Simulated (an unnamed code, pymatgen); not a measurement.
# What cell gives these lines?

The list is the powder pattern of one crystalline phase, taken with Cu Kα1 X-rays, λ = 1.54056 Å. Its formula is Ca2MnS4. Its calculated density is 3.09 g/cm³.

Calculated pattern (pymatgen): kinematic powder X-ray diffraction, neutral independent atoms without anomalous dispersion, Lorentz-polarisation factor of an unpolarised beam without monochromator, no thermal factor. Listed are lines of intensity 2 or more between 0° and 65°.

2θ in degrees (relative intensity): 12.611 (75), 20.751 (21), 27.517 (31), 28.076 (75), 30.885 (21), 37.780 (46), 38.204 (45), 38.476 (41), 40.125 (100), 42.225 (13), 45.591 (4.4), 48.303 (15), 49.344 (12), 52.122 (6.7), 56.288 (26), 56.804 (47), 58.043 (30), 59.658 (4.1)

Find the lattice, the cell and the symmetry.

The lines index on tetragonal axes, where 1/d² = (h² + k²)/a² + l²/c². Least squares over the listed lines gives 1/a² = 0.049584 and 1/c² = 0.005083 Å⁻².

```
2θ (°)  1/d² obs  hkl  1/d² calc
12.611   0.02033  002    0.02033
20.751   0.05467  101    0.05467
27.517   0.09533  103    0.09533
28.076   0.09917  110    0.09917
30.885   0.11950  112    0.11950
37.780   0.17666  105    0.17665
38.204   0.18049  114    0.18049
38.476   0.18298  006    0.18298
40.125   0.19834  200    0.19834
42.225   0.21867  202    0.21867
45.591   0.25300  211    0.25300
48.303   0.28214  116    0.28215
49.344   0.29367  213    0.29366
52.122   0.32530  008    0.32530
56.288   0.37499  215    0.37499
56.804   0.38132  206    0.38131
58.043   0.39667  220    0.39667
59.658   0.41700  222    0.41700
```

Cell: a = 4.4909 Å, c = 14.0265 Å; volume 282.9 Å³.

All indices obey h+k+l=2n, so the lattice is body-centred (I). The space group sets no further condition on zones or rows. Absences alone leave I4, I-4, I4/m, I422, I4mm, I-4m2, I-42m and I4/mmm; intensities must choose among them.

Z = ρV/(1.6605 M) = 3.09 × 282.9/(1.6605 × 263.35) = 2.00, so Z = 2.

Structure used (Ca2MnS4, I4/mmm (no. 139)):

```csv
site,atom,x,y,z
2a,Mn,0,0,0
4e,Ca,1/2,1/2,0.1392
4e,S,1/2,1/2,0.3327
4c,S,0,1/2,0
```

A made-up structure: cell and coordinates come from a PBEsol relaxation of a made-up starting structure.

What the underlying runs cost (Ca2MnS4), all on 4 threads of Arm Neoverse V1, shared host:

| program | run | level | atoms | k-mesh | cutoff | wall time |
| --- | --- | --- | --- | --- | --- | --- |
| pymatgen | X-ray powder pattern | – | – | – | – | 1.3 s |
| unnamed code | cell relaxation | PBEsol, spin-polarised | 7 | 8×8×8 | 420 eV | 72 s |

[Logs are printed without paths, hosts, clocks, repeated set-up lines and the standing remarks that a program may print on its own settings, such as how far it seeks lower states.]

[A formula made up here can match a known compound.]
